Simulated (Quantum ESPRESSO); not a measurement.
# Carriers in BaCaS2 (invented, CuAu-ordered zincblende type), part 2 of 7

How do electrons and holes move in BaCaS2 (invented, CuAu-ordered zincblende type)? Find the band edges, their curvature and the transport coefficients against doping.

Quantum ESPRESSO 7.5; DFT PBE, scalar-relativistic, plane waves, SG15 norm-conserving pseudopotentials.

So far, gap on the ground-state mesh (eV): step 2 (a first look on a coarse mesh) 2.47.

## Step 3: Relaxing the structure

Gaps and masses hang on the geometry, which is therefore relaxed at this level first.

Input file relax.in:

```
&CONTROL
  calculation   = 'vc-relax'
  prefix        = 'x'
  outdir        = './tmp'
  pseudo_dir    = './pseudo'
  tprnfor       = .true.
  tstress       = .true.
  forc_conv_thr = 2.0d-05
  etot_conv_thr = 1.0d-07
  nstep         = 40
/
&SYSTEM
  ibrav       = 0
  nat         = 4
  ntyp        = 3
  ecutwfc     = 60.0
  occupations = 'fixed'
  nbnd        = 18
/
&ELECTRONS
  conv_thr         = 1.0d-11
  mixing_beta      = 0.7
  electron_maxstep = 100
/
&IONS
/
&CELL
  press_conv_thr = 0.1
/
ATOMIC_SPECIES
 Ca     40.0780  Ca.upf
 Ba    137.3270  Ba.upf
 S      32.0600  S.upf
CELL_PARAMETERS angstrom
     4.825490000    0.000000000    0.000000000
     0.000000000    4.825490000    0.000000000
     0.000000000    0.000000000    6.824280000
ATOMIC_POSITIONS crystal
 Ca     0.000000000   0.000000000   0.000000000
 Ba     0.500000000   0.500000000   0.500000000
 S      0.000000000   0.500000000   0.250000000
 S      0.500000000   0.000000000   0.750000000
K_POINTS automatic
 6 6 4 0 0 0
```

Command:

```console
$ OMP_NUM_THREADS=1 mpirun -n 4 pw.x -nk 4 -in relax.in > relax.out
```

Log:

```text
[banner, memory and clock lines left out]
Program PWSCF v.7.5

     Message from routine setup:
     using ibrav=0 with symmetry is DISCOURAGED, use correct ibrav instead

     G-vector sticks info

     bravais-lattice index     =            0
     lattice parameter (alat)  =       9.1189  a.u.
     unit-cell volume          =    1072.3493 (a.u.)^3
     number of atoms/cell      =            4
     number of atomic types    =            3
     number of electrons       =        32.00
     number of Kohn-Sham states=           18
     kinetic-energy cutoff     =      60.0000  Ry
     charge density cutoff     =     240.0000  Ry
     scf convergence threshold =      1.0E-11
     mixing beta               =       0.7000
     number of iterations used =            8  plain     mixing
     energy convergence thresh.=      1.0E-07
     force convergence thresh. =      2.0E-05
     press convergence thresh. =      1.0E-01
     Exchange-correlation= PBE
                           (   1   4   3   4   0   0   0)
     nstep                     =           40

     celldm(1)=   9.118855  celldm(2)=   0.000000  celldm(3)=   0.000000
     celldm(4)=   0.000000  celldm(5)=   0.000000  celldm(6)=   0.000000

     crystal axes: (cart. coord. in units of alat)
               a(1) = (   1.000000   0.000000   0.000000 )
               a(2) = (   0.000000   1.000000   0.000000 )
               a(3) = (   0.000000   0.000000   1.414215 )

     reciprocal axes: (cart. coord. in units 2 pi/alat)
               b(1) = (  1.000000  0.000000  0.000000 )
               b(2) = (  0.000000  1.000000  0.000000 )
               b(3) = (  0.000000  0.000000  0.707106 )

     PseudoPot. # 1 for Ca read from file:
     ./pseudo/Ca.upf
     Pseudo is Norm-conserving, Zval = 10.0
     Using radial grid of  602 points,  6 beta functions with:
                l(1) =   0
                l(2) =   0
                l(3) =   1
                l(4) =   1
                l(5) =   2
                l(6) =   2

     PseudoPot. # 2 for Ba read from file:
     ./pseudo/Ba.upf
     Pseudo is Norm-conserving, Zval = 10.0
     Using radial grid of  602 points,  8 beta functions with:
                l(1) =   0
                l(2) =   0
                l(3) =   1
                l(4) =   1
                l(5) =   2
                l(6) =   2
                l(7) =   3
                l(8) =   3

     PseudoPot. # 3 for S  read from file:
     ./pseudo/S.upf
     Pseudo is Norm-conserving, Zval =  6.0
     Using radial grid of  602 points,  4 beta functions with:
                l(1) =   0
                l(2) =   0
[...]
atomic species   valence    mass     pseudopotential
     Ca               10.00    40.07800     Ca( 1.00)
     Ba               10.00   137.32700     Ba( 1.00)
     S                 6.00    32.06000     S ( 1.00)

      8 Sym. Ops. (no inversion) found

   Cartesian axes

     site n.     atom                  positions (alat units)
         1        Ca     tau(   1) = (   0.0000000   0.0000000   0.0000000  )
         2        Ba     tau(   2) = (   0.5000000   0.5000000   0.7071075  )
         3        S      tau(   3) = (   0.0000000   0.5000000   0.3535537  )
         4        S      tau(   4) = (   0.5000000   0.0000000   1.0606612  )

     number of k points=    30
                       cart. coord. in units 2pi/alat
        k(    1) = (   0.0000000   0.0000000   0.0000000), wk =   0.0138889
        k(    2) = (   0.0000000   0.0000000   0.1767765), wk =   0.0277778
        k(    3) = (   0.0000000   0.0000000  -0.3535530), wk =   0.0138889
        k(    4) = (   0.0000000   0.1666667   0.0000000), wk =   0.0555556
        k(    5) = (   0.0000000   0.1666667   0.1767765), wk =   0.1111111
        k(    6) = (   0.0000000   0.1666667  -0.3535530), wk =   0.0555556
        k(    7) = (   0.0000000   0.3333333   0.0000000), wk =   0.0555556
        k(    8) = (   0.0000000   0.3333333   0.1767765), wk =   0.1111111
        k(    9) = (   0.0000000   0.3333333  -0.3535530), wk =   0.0555556
        k(   10) = (   0.0000000  -0.5000000   0.0000000), wk =   0.0277778
        k(   11) = (   0.0000000  -0.5000000   0.1767765), wk =   0.0555556
        k(   12) = (   0.0000000  -0.5000000  -0.3535530), wk =   0.0277778
        k(   13) = (   0.1666667   0.1666667   0.0000000), wk =   0.0555556
        k(   14) = (   0.1666667   0.1666667   0.1767765), wk =   0.1111111
        k(   15) = (   0.1666667   0.1666667  -0.3535530), wk =   0.0555556
        k(   16) = (   0.1666667   0.3333333   0.0000000), wk =   0.1111111
[...]
Dense  grid:    67411 G-vectors     FFT dimensions: (  45,  45,  64)

     Initial potential from superposition of free atoms

     starting charge      31.3836, renormalised to      32.0000
     Starting wfcs are random

     per-process dynamical memory:    63.5 Mb

     Self-consistent Calculation

     iteration #  1     ecut=    60.00 Ry     beta= 0.70
     Davidson diagonalization with overlap
     ethr =  1.00E-02,  avg # of iterations =  8.7

     total energy              =    -166.46091791 Ry
     estimated scf accuracy    <       0.39947676 Ry

     iteration #  2     ecut=    60.00 Ry     beta= 0.70
     Davidson diagonalization with overlap
     ethr =  1.25E-03,  avg # of iterations =  3.9

     total energy              =    -166.59859988 Ry
     estimated scf accuracy    <       0.19194639 Ry

     iteration #  3     ecut=    60.00 Ry     beta= 0.70
     Davidson diagonalization with overlap
     ethr =  6.00E-04,  avg # of iterations =  2.5

     total energy              =    -166.63987852 Ry
     estimated scf accuracy    <       0.00244330 Ry

     iteration #  4     ecut=    60.00 Ry     beta= 0.70
     Davidson diagonalization with overlap
     c_bands:  1 eigenvalues not converged
     ethr =  7.64E-06,  avg # of iterations = 14.8

     total energy              =    -166.64382687 Ry
     estimated scf accuracy    <       0.00144511 Ry

     iteration #  5     ecut=    60.00 Ry     beta= 0.70
     Davidson diagonalization with overlap
     ethr =  4.52E-06,  avg # of iterations =  3.5

     total energy              =    -166.64413239 Ry
     estimated scf accuracy    <       0.00017000 Ry

     iteration #  6     ecut=    60.00 Ry     beta= 0.70
     Davidson diagonalization with overlap
     ethr =  5.31E-07,  avg # of iterations =  3.5

     total energy              =    -166.64419448 Ry
     estimated scf accuracy    <       0.00001672 Ry

     iteration #  7     ecut=    60.00 Ry     beta= 0.70
     Davidson diagonalization with overlap
[...]
4        S      tau(   4) = (   0.4917470  -0.0000000   1.0646240  )

     number of k points=    30
                       cart. coord. in units 2pi/alat
[...]
k(   23) = (   0.3389277   0.3389277   0.1842458), wk =   0.1111111
        k(   24) = (   0.3389277   0.3389277  -0.3684917), wk =   0.0555556
        k(   25) = (   0.3389277  -0.5083915   0.0000000), wk =   0.0555556
        k(   26) = (   0.3389277  -0.5083915   0.1842458), wk =   0.1111111
        k(   27) = (   0.3389277  -0.5083915  -0.3684917), wk =   0.0555556
        k(   28) = (  -0.5083915  -0.5083915   0.0000000), wk =   0.0138889
        k(   29) = (  -0.5083915  -0.5083915   0.1842458), wk =   0.0277778
        k(   30) = (  -0.5083915  -0.5083915  -0.3684917), wk =   0.0138889

     Dense  grid:    62529 G-vectors     FFT dimensions: (  45,  45,  64)

     Initial potential from superposition of free atoms

     starting charge      31.3836, renormalised to      32.0000
     Starting wfcs are random

     per-process dynamical memory:    62.3 Mb

     Self-consistent Calculation

[...]
c_bands:  2 eigenvalues not converged
     c_bands:  2 eigenvalues not converged
     c_bands:  2 eigenvalues not converged
     c_bands:  2 eigenvalues not converged
     c_bands:  2 eigenvalues not converged
     c_bands:  2 eigenvalues not converged
     c_bands:  2 eigenvalues not converged
     c_bands:  2 eigenvalues not converged
[...]
c_bands:  1 eigenvalues not converged
[...]
total energy              =    -166.66817845 Ry
[...]
iteration #  9     ecut=    60.00 Ry     beta= 0.70
     Davidson diagonalization with overlap
     ethr =  1.32E-09,  avg # of iterations =  4.8

     total energy              =    -166.66817867 Ry
     estimated scf accuracy    <       0.00000001 Ry

     iteration # 10     ecut=    60.00 Ry     beta= 0.70
     Davidson diagonalization with overlap
     ethr =  3.20E-11,  avg # of iterations =  6.8

     total energy              =    -166.66817870 Ry
     estimated scf accuracy    <          3.4E-09 Ry

     iteration # 11     ecut=    60.00 Ry     beta= 0.70
     Davidson diagonalization with overlap
     ethr =  1.05E-11,  avg # of iterations =  2.0

     total energy              =    -166.66817870 Ry
     estimated scf accuracy    <          8.1E-10 Ry

     iteration # 12     ecut=    60.00 Ry     beta= 0.70
     Davidson diagonalization with overlap
     ethr =  2.52E-12,  avg # of iterations =  4.0

     total energy              =    -166.66817870 Ry
     estimated scf accuracy    <          1.6E-10 Ry

     iteration # 13     ecut=    60.00 Ry     beta= 0.70
     Davidson diagonalization with overlap
     ethr =  4.95E-13,  avg # of iterations =  3.3

     total energy              =    -166.66817870 Ry
     estimated scf accuracy    <          1.8E-11 Ry

     iteration # 14     ecut=    60.00 Ry     beta= 0.70
     Davidson diagonalization with overlap
     ethr =  1.00E-13,  avg # of iterations =  4.1

     total energy              =    -166.66817870 Ry
     estimated scf accuracy    <          2.2E-12 Ry

     iteration # 15     ecut=    60.00 Ry     beta= 0.70
     Davidson diagonalization with overlap
     ethr =  1.00E-13,  avg # of iterations =  1.0

     total energy              =    -166.66817870 Ry
     estimated scf accuracy    <          4.8E-13 Ry

     iteration # 16     ecut=    60.00 Ry     beta= 0.70
     Davidson diagonalization with overlap
     ethr =  1.00E-13,  avg # of iterations =  1.0

     End of self-consistent calculation

[...]
k = 0.0000 0.0000-0.3685 (  7830 PWs)   bands (ev):

[...]
k = 0.0000 0.1695-0.3685 (  7822 PWs)   bands (ev):

[...]
k = 0.0000 0.3389 0.0000 (  7808 PWs)   bands (ev):

[...]
k = 0.0000 0.3389 0.1842 (  7790 PWs)   bands (ev):

[...]
k = 0.0000 0.3389-0.3685 (  7790 PWs)   bands (ev):

[...]
k =-0.0000-0.5084 0.0000 (  7814 PWs)   bands (ev):

[...]
k =-0.0000-0.5084 0.1842 (  7820 PWs)   bands (ev):

[...]
k =-0.0000-0.5084-0.3685 (  7824 PWs)   bands (ev):

[...]
k = 0.1695 0.1695 0.0000 (  7795 PWs)   bands (ev):

[...]
k = 0.1695 0.1695 0.1842 (  7814 PWs)   bands (ev):

[...]
k = 0.1695 0.1695-0.3685 (  7812 PWs)   bands (ev):

[...]
k = 0.1695 0.3389 0.0000 (  7807 PWs)   bands (ev):

[...]
k = 0.1695 0.3389 0.1842 (  7807 PWs)   bands (ev):

[...]
k = 0.1695 0.3389-0.3685 (  7818 PWs)   bands (ev):

[...]
k = 0.1695-0.5084 0.0000 (  7798 PWs)   bands (ev):

[...]
k = 0.1695-0.5084 0.1842 (  7808 PWs)   bands (ev):

[...]
k = 0.1695-0.5084-0.3685 (  7824 PWs)   bands (ev):

[...]
k = 0.3389 0.3389 0.0000 (  7814 PWs)   bands (ev):

[...]
k = 0.3389 0.3389 0.1842 (  7840 PWs)   bands (ev):

[...]
6.7825   6.9897

          k = 0.3389 0.3389-0.3685 (  7804 PWs)   bands (ev):

[...]
7.0539   7.0714

          k = 0.3389-0.5084 0.0000 (  7840 PWs)   bands (ev):

[...]
6.6599   6.8458

          k = 0.3389-0.5084 0.1842 (  7818 PWs)   bands (ev):

[...]
6.7589   6.8431

          k = 0.3389-0.5084-0.3685 (  7812 PWs)   bands (ev):

   -36.1371 -22.7888 -17.2093 -17.1535 -17.1475  -8.5721  -8.4982  -8.0922
    -6.3431  -6.3401   1.9148   2.1423   2.4716   2.6527   2.8533   2.9568
     6.8619   6.8891

          k =-0.5084-0.5084 0.0000 (  7840 PWs)   bands (ev):

   -36.1370 -22.7867 -17.2080 -17.1532 -17.1532  -8.5681  -8.5681  -8.0726
    -6.3094  -6.3094   1.5193   1.9208   2.5120   2.8607   2.8607   3.4116
     6.7429   6.7429

          k =-0.5084-0.5084 0.1842 (  7812 PWs)   bands (ev):

   -36.1370 -22.7867 -17.2081 -17.1532 -17.1532  -8.5666  -8.5666  -8.0756
    -6.3139  -6.3139   1.6420   2.1226   2.3514   2.8950   2.8950   3.1800
     6.6890   6.6891

          k =-0.5084-0.5084-0.3685 (  7816 PWs)   bands (ev):

   -36.1370 -22.7866 -17.2081 -17.1532 -17.1532  -8.5651  -8.5651  -8.0786
    -6.3185  -6.3185   1.8905   2.0658   2.5761   2.6957   2.9301   2.9301
     6.6351   6.6351

     highest occupied, lowest unoccupied level (ev):     3.4116    5.8803

!    total energy              =    -166.66817870 Ry
     estimated scf accuracy    <          1.8E-14 Ry

     The total energy is the sum of the following terms:
     one-electron contribution =     -66.78985373 Ry
     hartree contribution      =      40.98785526 Ry
     xc contribution           =     -26.80209365 Ry
     ewald contribution        =    -114.06408658 Ry

     convergence has been achieved in  16 iterations

     Forces acting on atoms (cartesian axes, Ry/au):

     atom    1 type  1   force =     0.00000000    0.00000000    0.00000000
     atom    2 type  2   force =     0.00000000    0.00000000    0.00000000
     atom    3 type  3   force =     0.00000000    0.00000000    0.00000734
     atom    4 type  3   force =     0.00000000    0.00000000   -0.00000734

     Total force =     0.000010     Total SCF correction =     0.000000

     Computing stress (Cartesian axis) and pressure

          total   stress  (Ry/bohr**3)                   (kbar)     P=       -0.05
  -0.00000030  -0.00000000   0.00000000           -0.04       -0.00        0.00
  -0.00000000  -0.00000030   0.00000000           -0.00       -0.04        0.00
   0.00000000   0.00000000  -0.00000047            0.00        0.00       -0.07

     XML data file, charge density, pseudopotentials, collected wavefunctions
```

It took 6.5 min on 4 MPI ranks of Intel Xeon Platinum 8375C at 2.90GHz (Ice Lake), shared host; peak memory 0.13 GiB.

Step by step (22 of 24):

```csv
step,energy less that of the first step (eV),largest force (eV/Å),volume (Å³)
1,0.0000,1.1533,158.91
2,-0.0611,1.0436,157.81
3,-0.1423,0.8754,156.11
4,-0.2382,0.6120,153.49
5,-0.3181,0.1902,149.47
6,-0.3265,0.0190,147.56
8,-0.3266,0.0005,147.67
9,-0.3266,0.0007,147.65
10,-0.3266,0.0019,147.63
11,-0.3266,0.0032,147.59
12,-0.3266,0.0048,147.55
13,-0.3267,0.0069,147.49
14,-0.3267,0.0096,147.41
15,-0.3268,0.0129,147.30
16,-0.3269,0.0164,147.18
17,-0.3270,0.0178,147.12
19,-0.3272,0.0116,147.20
20,-0.3272,0.0046,147.35
21,-0.3273,0.0009,147.43
22,-0.3273,0.0002,147.47
23,-0.3273,0.0001,147.47
24,-0.3261,0.0002,147.47
```

```
conventional cell, symmetrised  before  after  change
                         a (Å)   4.825  4.746  -1.7 %
                         b (Å)   4.825  4.746  -1.7 %
                         c (Å)   6.824  6.548  -4.1 %
              volume (Å³/atom)   39.73  36.87  -7.2 %
```

The atoms that moved most (Å, as changes of fractional coordinates times the final cell):

| atom | dx | dy | dz | length |
| --- | --- | --- | --- | --- |
| S4 | 0.000 | 0.000 | 0.227 | 0.227 |
| S3 | 0.000 | 0.000 | -0.227 | 0.227 |

The relaxed structure:

```xyz
4
Lattice="4.7458 0.0000 0.0000 0.0000 4.7458 0.0000 0.0000 0.0000 6.5476" Properties=species:S:1:pos:R:3 pbc="T T T"
Ca    0.0000    0.0000    0.0000
Ba    2.3729    2.3729    3.2738
S     0.0000    2.3729    1.4103
S     2.3729    0.0000    5.1373
```

This step gave:

| Property | Result |
| --- | --- |
| free energy | -2267.6361 eV |
| energy per atom | -566.9090 eV |
| volume per atom | 36.87 Å³ |
| pressure | -0.005 GPa |

The relaxation ends with a largest force of 1.9e-4 eV/Å.

[end of part 2 of 7]

[Launcher and loader lines and one remark on files are left out of these logs.]

[Logs are printed without paths, hosts, clocks, repeated set-up lines and the standing remarks that a program may print on its own settings, such as how far it seeks lower states.]

[Hosts, paths, dates, database ids (printed as entryN), source tags and the programs' standing remarks are cut or masked in the printed files.]
